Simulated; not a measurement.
# How fast states decay through Na5IF4

A new crystal, Na5IF4: structure, gap and complex bands. It is built by putting I for Cl, F for Br in the Na5Br4Cl structure of space group I4/mmm, with the volume rescaled by atomic radii. The parent structure comes from the Materials Project.

Main program and level: unnamed code; PBE DFT, plane waves, PAW files, in the first sound run; inputs show where later runs differ.

Most raw output is cut from this account.

The structure was built from a prototype and need not be the compound's stable phase.

### Step 1. The structure

It takes space group I4/mmm (No. 139, tetragonal). Conventional cell: a = 3.849 Å, b = 3.849 Å, c = 27.214 Å, α = 90.00°, β = 90.00°, γ = 90.00°. Nearest to Na lie 6 F at 2.72 to 2.75 Å. Nearest to Na lie 1 I at 2.64 Å and 5 F at 2.72 to 2.78 Å. Nearest to Na lie 2 F at 2.69 Å and 4 I at 2.72 Å. F has 6 Na at 2.69 to 2.75 Å nearest. Nearest to F lie 6 Na at 2.72 to 2.78 Å. Nearest to I lie 6 Na at 2.64 to 2.72 Å. It derives from Na5Br4Cl. I for Cl, F for Br in the Na5Br4Cl structure of space group I4/mmm. Farther neighbours and most contacts between anions are not listed.

### Step 2. Cell and atoms at rest

The substituted atoms don't fit the parent's cell, so cell and atoms relax together. A small smearing keeps the run stable in case the gap closes on the way.

Input file input.yaml:

```yaml
crystal:
  lattice:
    - [-1.9244987343, 1.9244987343, 13.6071475074]
    - [1.9244987343, -1.9244987343, 13.6071475074]
    - [1.9244987343, 1.9244987343, -13.6071475074]
  atoms:
    - { symbol: Na, position: [0.80009809, 0.80009809, 0.0] }
    - { symbol: Na, position: [0.19990191, 0.19990191, 0.0] }
    - { symbol: Na, position: [0.59683789, 0.59683789, 0.0] }
    - { symbol: Na, position: [0.0, 0.0, 0.0] }
    - { symbol: Na, position: [0.40316211, 0.40316211, 0.0] }
    - { symbol: F, position: [0.901246, 0.901246, 0.0] }
    - { symbol: F, position: [0.30090236, 0.30090236, 0.0] }
    - { symbol: F, position: [0.69909764, 0.69909764, 0.0] }
    - { symbol: F, position: [0.098754, 0.098754, 0.0] }
    - { symbol: I, position: [0.5, 0.5, 0.0] }
kpoints:
  mp_grid: { grid: [8, 8, 8] }
scf:
  occupations: { method: gaussian, width: 0.03 }
hamiltonian:
  xc: pbe
output:
  forces: true
  stress: true
relax:
  f_tol: 0.02
  max_steps: 60
  cell: {}
```

Command:

```
> dft run input.yaml --threads 2 --pin off --max-ram 4096MiB --backend cpu --events-out ev --progress --plain --runs-dir out
```

It took 1.9 min on 2 threads of Intel Xeon Platinum 8488C (Sapphire Rapids), shared host; peak memory 0.8 GiB; 3.7 min of CPU time.

Relaxation path:

```
step  energy less that of the first step (eV)  largest force component (eV/Å)  pressure (GPa)  volume (Å³)
   1                                   0.0000                          1.8804           -0.02       201.59
   2                                  -0.5103                          0.7430           -0.74       199.92
   3                                  -1.0104                          0.4191           -0.38       193.57
   4                                  -1.3075                          0.3507            0.95       187.47
   5                                  -1.3854                          0.0480            0.20       193.21
   6                                  -1.3845                          0.0445           -0.02       195.01
   7                                  -1.3847                          0.0111           -0.02       195.13
  8*                                  -1.3856                          0.0111           -0.03       195.13
   9                                  -1.3871                          0.0182            0.08       194.55
  10                                  -1.3866                          0.0030            0.00       195.01
 11*                                  -1.3866                          0.0030            0.00       195.01
```

Relaxation steps marked * repeat the geometry before them on a plane-wave basis chosen anew for their cell, so energy and pressure can jump there.

The run keeps the 16 symmetry operations that it works with, so distortions that break them were not tested.

```csv
"conventional cell, symmetrised",before,after,change
a (Å),3.849,3.938,+2.3 %
b (Å),3.849,3.938,+2.3 %
c (Å),27.214,25.149,-7.6 %
volume (Å³/atom),20.16,19.50,-3.3 %
```

The atoms that moved most (Å, as changes of fractional coordinates times the final cell):

```csv
atom,dx,dy,dz,length
Na3,0.000,0.000,0.601,0.601
Na5,0.000,0.000,-0.601,0.601
F9,0.000,0.000,0.447,0.447
F6,0.000,0.000,-0.447,0.447
F7,0.000,0.000,-0.201,0.201
F8,0.000,0.000,0.201,0.201
Na2,0.000,0.000,0.131,0.131
Na1,0.000,0.000,-0.131,0.131
```

This step gave:

| Property | Result |
| --- | --- |
| free energy | -18189.3858 eV |
| Fermi energy | 3.454 eV |
| pressure | -0.001806 GPa |

The largest force component on a free atom ends at 0.0030 eV/Å.

### Step 3. Band edges

The energy window and the wavevectors of the next steps follow from the band edges, so these are searched first, off the mesh as well.

Input file input.yaml:

```yaml
crystal:
  lattice:
    - [-1.9690078057, 1.9690078057, 12.5745677184]
    - [1.9690078057, -1.9690078057, 12.5745677184]
    - [1.9690078057, 1.9690078057, -12.5745677184]
  atoms:
    - { symbol: Na, position: [0.7948817183, 0.7948817183, 0.0] }
    - { symbol: Na, position: [0.2051182817, 0.2051182817, 0.0] }
    - { symbol: Na, position: [0.6207495067, 0.6207495067, 0.0] }
    - { symbol: Na, position: [0.0, 0.0, 0.0] }
    - { symbol: Na, position: [0.3792504933, 0.3792504933, 0.0] }
    - { symbol: F, position: [0.8834789645, 0.8834789645, 0.0] }
    - { symbol: F, position: [0.2929131033, 0.2929131033, 0.0] }
    - { symbol: F, position: [0.7070868967, 0.7070868967, 0.0] }
    - { symbol: F, position: [0.1165210355, 0.1165210355, 0.0] }
    - { symbol: I, position: [0.5, 0.5, 0.0] }
kpoints:
  mp_grid: { grid: [8, 8, 8] }
  band_path: { path: [VBM, CBM], npoints: 30 }
scf:
  occupations: { method: fixed }
hamiltonian:
  xc: pbe
output:
  eigenvalues: true
  write_potential: true
  write_density: true
  volumetric_format: npy
```

Elapsed: 27 s, on 2 threads; peak memory 0.77 GiB; 53 s of CPU time.

Numbers from this step:

| Quantity | Value |
| --- | --- |
| free energy | -18189.3866 eV |
| Fermi energy | 1.629 eV |
| gap on the k-mesh | 3.649 eV |
| gap on path | 3.649 eV, by band count; negative where bands overlap |
| direct gap on path | 3.774 eV |
| edge places on path | 0, 0.7978 1/A along the path |

The electronic bands at the labelled points (eV, zero at the Fermi level (highest filled level under fixed occupations); v1 is the highest filled band, c1 the lowest empty one):

| point | v4 | v3 | v2 | v1 | c1 | c2 | c3 | c4 |
| --- | --- | --- | --- | --- | --- | --- | --- | --- |
| VBM | -1.22 | -1.22 | -0.94 | 0.00 | 5.54 | 6.53 | 6.91 | 6.95 |
| halfway | -1.21 | -1.20 | -0.96 | -0.06 | 4.58 | 5.64 | 6.12 | 6.94 |
| CBM | -1.21 | -1.03 | -0.12 | -0.12 | 3.65 | 5.20 | 5.45 | 6.30 |

The searched edges give 3.65 eV, as on the mesh.

### Step 4. Complex bands

This step: PBE DFT, plane waves, PAW files; complex bands by layer matching along the plane's normal.

The same crystal is laid in a cell whose first two vectors span the (001) plane (indices of the standard conventional cell, whose axes can be ordered otherwise than in the bulk input). At fixed energy and wavevector in the plane the solver finds all kz, real and complex. A few wavevectors are listed, (0, 0), (0, -0.5) and (0.5, 0) in units of the plane's reciprocal vectors; the slowest state needn't be among them.

Input file input.yaml:

```yaml
crystal:
  lattice:
    - [3.938015611, 0.0, 0.0]
    - [0.0, 3.938015611, 0.0]
    - [1.969007806, 1.969007806, 12.574567718]
  atoms:
    - { symbol: Na, position: [0.2051182817, 0.2051182817, 0.5897634366] }
    - { symbol: Na, position: [0.7948817183, 0.7948817183, 0.4102365634] }
    - { symbol: Na, position: [0.3792504933, 0.3792504933, 0.2414990134] }
    - { symbol: Na, position: [0.0, 0.0, 0.0] }
    - { symbol: Na, position: [0.6207495067, 0.6207495067, 0.7585009866] }
    - { symbol: F, position: [0.1165210355, 0.1165210355, 0.766957929] }
    - { symbol: F, position: [0.7070868967, 0.7070868967, 0.5858262066] }
    - { symbol: F, position: [0.2929131033, 0.2929131033, 0.4141737934] }
    - { symbol: F, position: [0.8834789645, 0.8834789645, 0.233042071] }
    - { symbol: I, position: [0.5, 0.5, 0.0] }
kpoints:
  mp_grid: { grid: [6, 6, 6] }
scf:
  occupations: { method: fixed }
hamiltonian:
  xc: pbe
output:
  eigenvalues: true
  transmission:
    leads: [[0, 0]]
    kpoints: [[0.0, 0.0], [0.0, -0.5], [0.5, 0.0]]
    e_range: [-1.0, 4.65]
    de: 0.14
```

It took 26 s on 2 threads; peak memory 0.61 GiB.

This step gave:

```yaml
free_energy: -18189.3863 eV
fermi_energy: 1.630 eV
gap_on_the_k_mesh: 3.648 eV
level_to_which_the_leads_are_filled: 1.824 eV from the Fermi level
decay_constant_at_the_filling_level_zone_centre: 0.4083 Å⁻¹
decay_constant_at_the_filling_level_slowest_listed_point: 0.4083 Å⁻¹
```

K parallel (0, 0); values up to 1.433 1/Å, a degenerate pair printed once or twice; energies at which all values exceed this have no row. Table of Im kz of the slowest decaying states by energy, zero at the highest filled level on the SCF mesh:

```csv
energy (eV),decay 1 (Å⁻¹),decay 2 (Å⁻¹),decay 3 (Å⁻¹),decay 4 (Å⁻¹)
-1.00,0.104,0.550,0.796,-
-0.72,0.277,0.686,0.822,-
-0.58,0.316,0.716,0.832,-
-0.30,0.368,0.714,0.849,-
-0.16,0.386,0.615,0.855,-
-0.02,0.400,0.725,0.861,-
0.12,0.412,0.814,0.866,-
0.40,0.427,0.874,0.910,-
0.54,0.432,0.877,0.943,-
0.82,0.436,0.882,0.996,-
0.96,0.436,0.884,1.02,1.43
1.24,0.432,0.886,1.05,1.40
1.52,0.423,0.886,1.08,1.37
1.66,0.416,0.886,1.10,1.36
1.94,0.399,0.884,1.12,1.33
2.08,0.388,0.883,1.13,1.31
2.36,0.362,0.879,1.15,1.29
2.64,0.329,0.874,1.17,1.25
2.78,0.309,0.871,1.17,1.24
3.06,0.261,0.864,1.19,1.21
3.20,0.231,0.860,1.19,1.20
3.48,0.145,0.851,1.16,1.21
3.76,0.841,1.12,1.22,1.43
3.90,0.835,1.10,1.22,1.43
4.18,0.0312,0.822,1.07,1.23
4.32,0.815,1.05,1.24,1.41
4.60,0.800,1.01,1.25,1.40
```

K parallel (0, -0.5); values up to 1.433 1/Å, a degenerate pair printed once or twice; energies at which all values exceed this have no row. Table of Im kz of the slowest decaying states by energy, zero at the highest filled level on the SCF mesh:

```csv
energy (eV),decay 1 (Å⁻¹),decay 2 (Å⁻¹),decay 3 (Å⁻¹)
-1.00,0.533,1.09,1.40
-0.86,0.568,1.12,-
-0.58,0.717,1.10,-
-0.44,0.796,1.06,-
-0.16,0.816,1.10,-
-0.02,0.795,1.14,-
0.12,0.784,1.17,-
0.40,0.775,1.21,-
0.54,0.773,1.22,-
0.68,0.771,1.23,-
0.96,0.769,1.25,-
1.10,0.768,1.25,-
1.38,0.764,1.27,-
1.52,0.762,1.27,-
1.66,0.760,1.28,-
1.94,0.753,1.29,-
2.08,0.749,1.29,-
2.22,0.745,1.30,-
2.50,0.734,1.31,-
2.64,0.728,1.32,-
2.92,0.714,1.35,-
3.06,0.705,1.37,-
3.20,0.696,1.40,-
3.48,0.676,-,-
3.62,0.665,-,-
3.76,0.652,1.39,-
4.04,0.624,1.33,-
4.18,0.608,1.31,-
4.46,0.572,1.28,-
4.60,0.552,1.27,-
```

K parallel (0.5, 0); values up to 1.433 1/Å, a degenerate pair printed once or twice; energies at which all values exceed this have no row. Table of Im kz of the slowest decaying states by energy, zero at the highest filled level on the SCF mesh:

```csv
energy (eV),decay 1 (Å⁻¹),decay 2 (Å⁻¹),decay 3 (Å⁻¹)
-1.00,0.533,1.09,1.40
-0.86,0.568,1.12,-
-0.58,0.717,1.10,-
-0.44,0.796,1.06,-
-0.16,0.816,1.10,-
-0.02,0.795,1.14,-
0.12,0.784,1.17,-
0.40,0.775,1.21,-
0.54,0.773,1.22,-
0.68,0.771,1.23,-
0.96,0.769,1.25,-
1.10,0.768,1.25,-
1.38,0.764,1.27,-
1.52,0.762,1.27,-
1.66,0.760,1.28,-
1.94,0.753,1.29,-
2.08,0.749,1.29,-
2.22,0.745,1.30,-
2.50,0.734,1.31,-
2.64,0.728,1.32,-
2.92,0.714,1.35,-
3.06,0.705,1.37,-
3.20,0.696,1.40,-
3.48,0.676,-,-
3.62,0.665,-,-
3.76,0.652,1.39,-
4.04,0.624,1.33,-
4.18,0.608,1.31,-
4.46,0.572,1.28,-
4.60,0.552,1.27,-
```

At +1.80 eV, the grid energy nearest the filling level (the middle of the gap on the SCF mesh), the slowest state at the listed wavevectors decays with κ = 0.408 Å⁻¹, its amplitude falling by e over 2.4 Å. Through 1 nm of this crystal that state's transmission falls by exp(−2 × 0.408 Å⁻¹ × 10 Å) = 2.8e-4.

### Step 5. Decay over the two-dimensional zone

The listed points could miss the slowest state, so one energy near mid-gap is solved on a mesh of 8×8.

Changes to input.yaml since step 4:

```diff
@@ -24,6 +24,2 @@
   eigenvalues: true
-  transmission:
-    leads: [[0, 0]]
-    kpoints: [[0.0, 0.0], [0.0, -0.5], [0.5, 0.0]]
-    e_range: [-1.0, 4.65]
-    de: 0.14
+  transmission: { leads: [[0, 0]], kmesh: [8, 8], e_range: [1.82, 1.83], de: 0.05 }
```

Run time: 12 s. Hardware: 2 threads; peak memory 0.69 GiB; 24 s of CPU time.

Numbers from this step:

- least decay constant on the mesh: 0.4071 Å⁻¹

Slowest decay constant (1/Å; 0 where a channel is open) over k1 and k2. At 1.8200 eV from the Fermi level.

Ten even steps from '0' (0.407) to '9' (0.768):
```
98999998
99654569
99521259
99410149
99521259
99654569
98999998
89999999
```
Columns: k1 (b1) from -0.5 to 0.375; rows upwards: k2 (b2) from -0.5 to 0.375.

The least value on the mesh is 0.407 Å⁻¹ at +1.82 eV. At that energy the listed points give about 0.407 Å⁻¹ by interpolation, so the mesh holds no clearly slower state.

### Step 6. Band edges at another level

This step: PBEsol DFT, plane waves, PAW files.

The edges again with PBEsol, at the same atoms.

Input file input.yaml:

```yaml
crystal:
  lattice:
    - [-1.9690078057, 1.9690078057, 12.5745677184]
    - [1.9690078057, -1.9690078057, 12.5745677184]
    - [1.9690078057, 1.9690078057, -12.5745677184]
  atoms:
    - { symbol: Na, position: [0.7948817183, 0.7948817183, 0.0] }
    - { symbol: Na, position: [0.2051182817, 0.2051182817, 0.0] }
    - { symbol: Na, position: [0.6207495067, 0.6207495067, 0.0] }
    - { symbol: Na, position: [0.0, 0.0, 0.0] }
    - { symbol: Na, position: [0.3792504933, 0.3792504933, 0.0] }
    - { symbol: F, position: [0.8834789645, 0.8834789645, 0.0] }
    - { symbol: F, position: [0.2929131033, 0.2929131033, 0.0] }
    - { symbol: F, position: [0.7070868967, 0.7070868967, 0.0] }
    - { symbol: F, position: [0.1165210355, 0.1165210355, 0.0] }
    - { symbol: I, position: [0.5, 0.5, 0.0] }
kpoints:
  mp_grid: { grid: [8, 8, 8] }
  band_path: { path: [VBM, CBM], npoints: 30 }
scf:
  occupations: { method: fixed }
hamiltonian:
  xc: pbesol
output:
  eigenvalues: true
```

Wall time 24 s (2 threads); peak memory 0.75 GiB.

Numbers from this step:

| Item | Value |
| --- | --- |
| free energy | -18023.9906 eV |
| Fermi energy | 1.538 eV |
| gap on the k-mesh | 3.613 eV |
| gap on path | 3.613 eV, by band count; negative where bands overlap |
| direct gap on path | 3.737 eV |
| edge places on path | 0, 0.8075 1/A along the path |

The electronic bands at the labelled points (eV, zero at the Fermi level (highest filled level under fixed occupations); v1 is the highest filled band, c1 the lowest empty one):

```csv
point,v4,v3,v2,v1,c1,c2,c3,c4
VBM,-1.19,-1.19,-0.93,0.00,5.44,6.49,6.74,7.03
halfway,-1.19,-1.19,-0.94,-0.06,4.57,5.50,6.15,6.87
CBM,-1.19,-1.01,-0.12,-0.12,3.61,5.18,5.38,6.20
```

The searched edges give 3.61 eV, as on the mesh.

### Step 7. Complex bands at another level

This step: PBEsol DFT, plane waves, PAW files; complex bands by layer matching along the plane's normal.

The complex bands at that level, over its own gap, at (0, 0) and (-0.5, 0).

Input file input.yaml:

```yaml
crystal:
  lattice:
    - [3.938015611, 0.0, 0.0]
    - [0.0, 3.938015611, 0.0]
    - [1.969007806, 1.969007806, 12.574567718]
  atoms:
    - { symbol: Na, position: [0.2051182817, 0.2051182817, 0.5897634366] }
    - { symbol: Na, position: [0.7948817183, 0.7948817183, 0.4102365634] }
    - { symbol: Na, position: [0.3792504933, 0.3792504933, 0.2414990134] }
    - { symbol: Na, position: [0.0, 0.0, 0.0] }
    - { symbol: Na, position: [0.6207495067, 0.6207495067, 0.7585009866] }
    - { symbol: F, position: [0.1165210355, 0.1165210355, 0.766957929] }
    - { symbol: F, position: [0.7070868967, 0.7070868967, 0.5858262066] }
    - { symbol: F, position: [0.2929131033, 0.2929131033, 0.4141737934] }
    - { symbol: F, position: [0.8834789645, 0.8834789645, 0.233042071] }
    - { symbol: I, position: [0.5, 0.5, 0.0] }
kpoints:
  mp_grid: { grid: [6, 6, 6] }
scf:
  occupations: { method: fixed }
hamiltonian:
  xc: pbesol
output:
  eigenvalues: true
  transmission:
    leads: [[0, 0]]
    kpoints: [[0.0, 0.0], [-0.5, 0.0]]
    e_range: [-1.0, 4.61]
    de: 0.14
```

The job ended after 19 s (2 threads; peak memory 0.6 GiB).

This step gave:

```yaml
free_energy: -18023.9900 eV
gap_on_the_k_mesh: 3.612 eV
level_to_which_the_leads_are_filled: 1.806 eV from the Fermi level
decay_constant_at_the_filling_level_zone_centre: 0.4032 Å⁻¹
decay_constant_at_the_filling_level_slowest_listed_point: 0.4032 Å⁻¹
```

K parallel (0, 0); values up to 1.433 1/Å, a degenerate pair printed once or twice; energies at which all values exceed this have no row. Im kz of the slowest decaying states against energy, zero at the highest filled level on the SCF mesh:

```
energy (eV)  decay 1 (Å⁻¹)  decay 2 (Å⁻¹)  decay 3 (Å⁻¹)  decay 4 (Å⁻¹)
      -1.00         0.0718          0.520          0.793              -
      -0.72          0.268          0.670          0.819              -
      -0.58          0.309          0.702          0.829              -
      -0.30          0.362          0.702          0.846              -
      -0.16          0.380          0.604          0.852              -
      -0.02          0.395          0.716          0.858              -
       0.12          0.407          0.805          0.863              -
       0.40          0.422          0.871          0.901              -
       0.54          0.427          0.874          0.934              -
       0.82          0.432          0.879          0.988           1.43
       0.96          0.432          0.881           1.01           1.42
       1.24          0.428          0.883           1.05           1.39
       1.52          0.418          0.883           1.08           1.36
       1.66          0.411          0.883           1.09           1.35
       1.94          0.394          0.881           1.11           1.32
       2.08          0.383          0.879           1.12           1.30
       2.36          0.356          0.876           1.14           1.27
       2.64          0.323          0.870           1.16           1.24
       2.78          0.302          0.867           1.17           1.23
       3.06          0.252          0.860           1.18           1.19
       3.20          0.220          0.856           1.18           1.19
       3.48          0.128          0.847           1.14           1.20
       3.76          0.837           1.11           1.21           1.42
       3.90          0.831           1.09           1.22           1.42
       4.18         0.0143          0.818           1.05           1.23
       4.32          0.811           1.03           1.23           1.40
       4.60          0.795          0.988           1.24           1.39
```

K parallel (-0.5, 0); values up to 1.433 1/Å, a degenerate pair printed once or twice; energies at which all values exceed this have no row. Table of Im kz of the slowest decaying states by energy, zero at the highest filled level on the SCF mesh:

| energy (eV) | decay 1 (Å⁻¹) | decay 2 (Å⁻¹) | decay 3 (Å⁻¹) |
| --- | --- | --- | --- |
| -1.00 | 0.547 | 1.06 | 1.38 |
| -0.86 | 0.561 | 1.10 | - |
| -0.58 | 0.705 | 1.10 | - |
| -0.44 | 0.777 | 1.06 | - |
| -0.16 | 0.824 | 1.07 | - |
| -0.02 | 0.800 | 1.12 | - |
| 0.12 | 0.787 | 1.15 | - |
| 0.40 | 0.776 | 1.19 | - |
| 0.54 | 0.773 | 1.20 | - |
| 0.68 | 0.771 | 1.22 | - |
| 0.96 | 0.768 | 1.23 | - |
| 1.10 | 0.767 | 1.24 | - |
| 1.38 | 0.763 | 1.25 | - |
| 1.52 | 0.761 | 1.26 | - |
| 1.66 | 0.759 | 1.26 | - |
| 1.94 | 0.752 | 1.27 | - |
| 2.08 | 0.748 | 1.28 | - |
| 2.22 | 0.743 | 1.28 | - |
| 2.50 | 0.733 | 1.30 | - |
| 2.64 | 0.726 | 1.31 | - |
| 2.92 | 0.712 | 1.33 | - |
| 3.06 | 0.704 | 1.35 | - |
| 3.20 | 0.694 | 1.38 | - |
| 3.48 | 0.674 | - | - |
| 3.62 | 0.662 | - | - |
| 3.76 | 0.649 | 1.39 | - |
| 4.04 | 0.621 | 1.32 | - |
| 4.18 | 0.604 | 1.30 | - |
| 4.46 | 0.567 | 1.27 | - |
| 4.60 | 0.546 | 1.26 | - |

At +1.80 eV, the grid energy nearest the filling level (the middle of the gap on the SCF mesh), the slowest state at the listed wavevectors decays with κ = 0.403 Å⁻¹, its amplitude falling by e over 2.5 Å; the first such run, plane (001), gave 0.408 Å⁻¹ over as many of its listed wavevectors.

(Part 1 of 2 ends here.)

[Logs are printed without paths, hosts, clocks, repeated set-up lines and the standing remarks that a program may print on its own settings, such as how far it seeks lower states.]

[Hosts, paths, dates, database ids (printed as entryN), source tags and the programs' standing remarks are cut or masked in the printed files.]

[New means built here by substitution; the compound itself may be known and measured.]
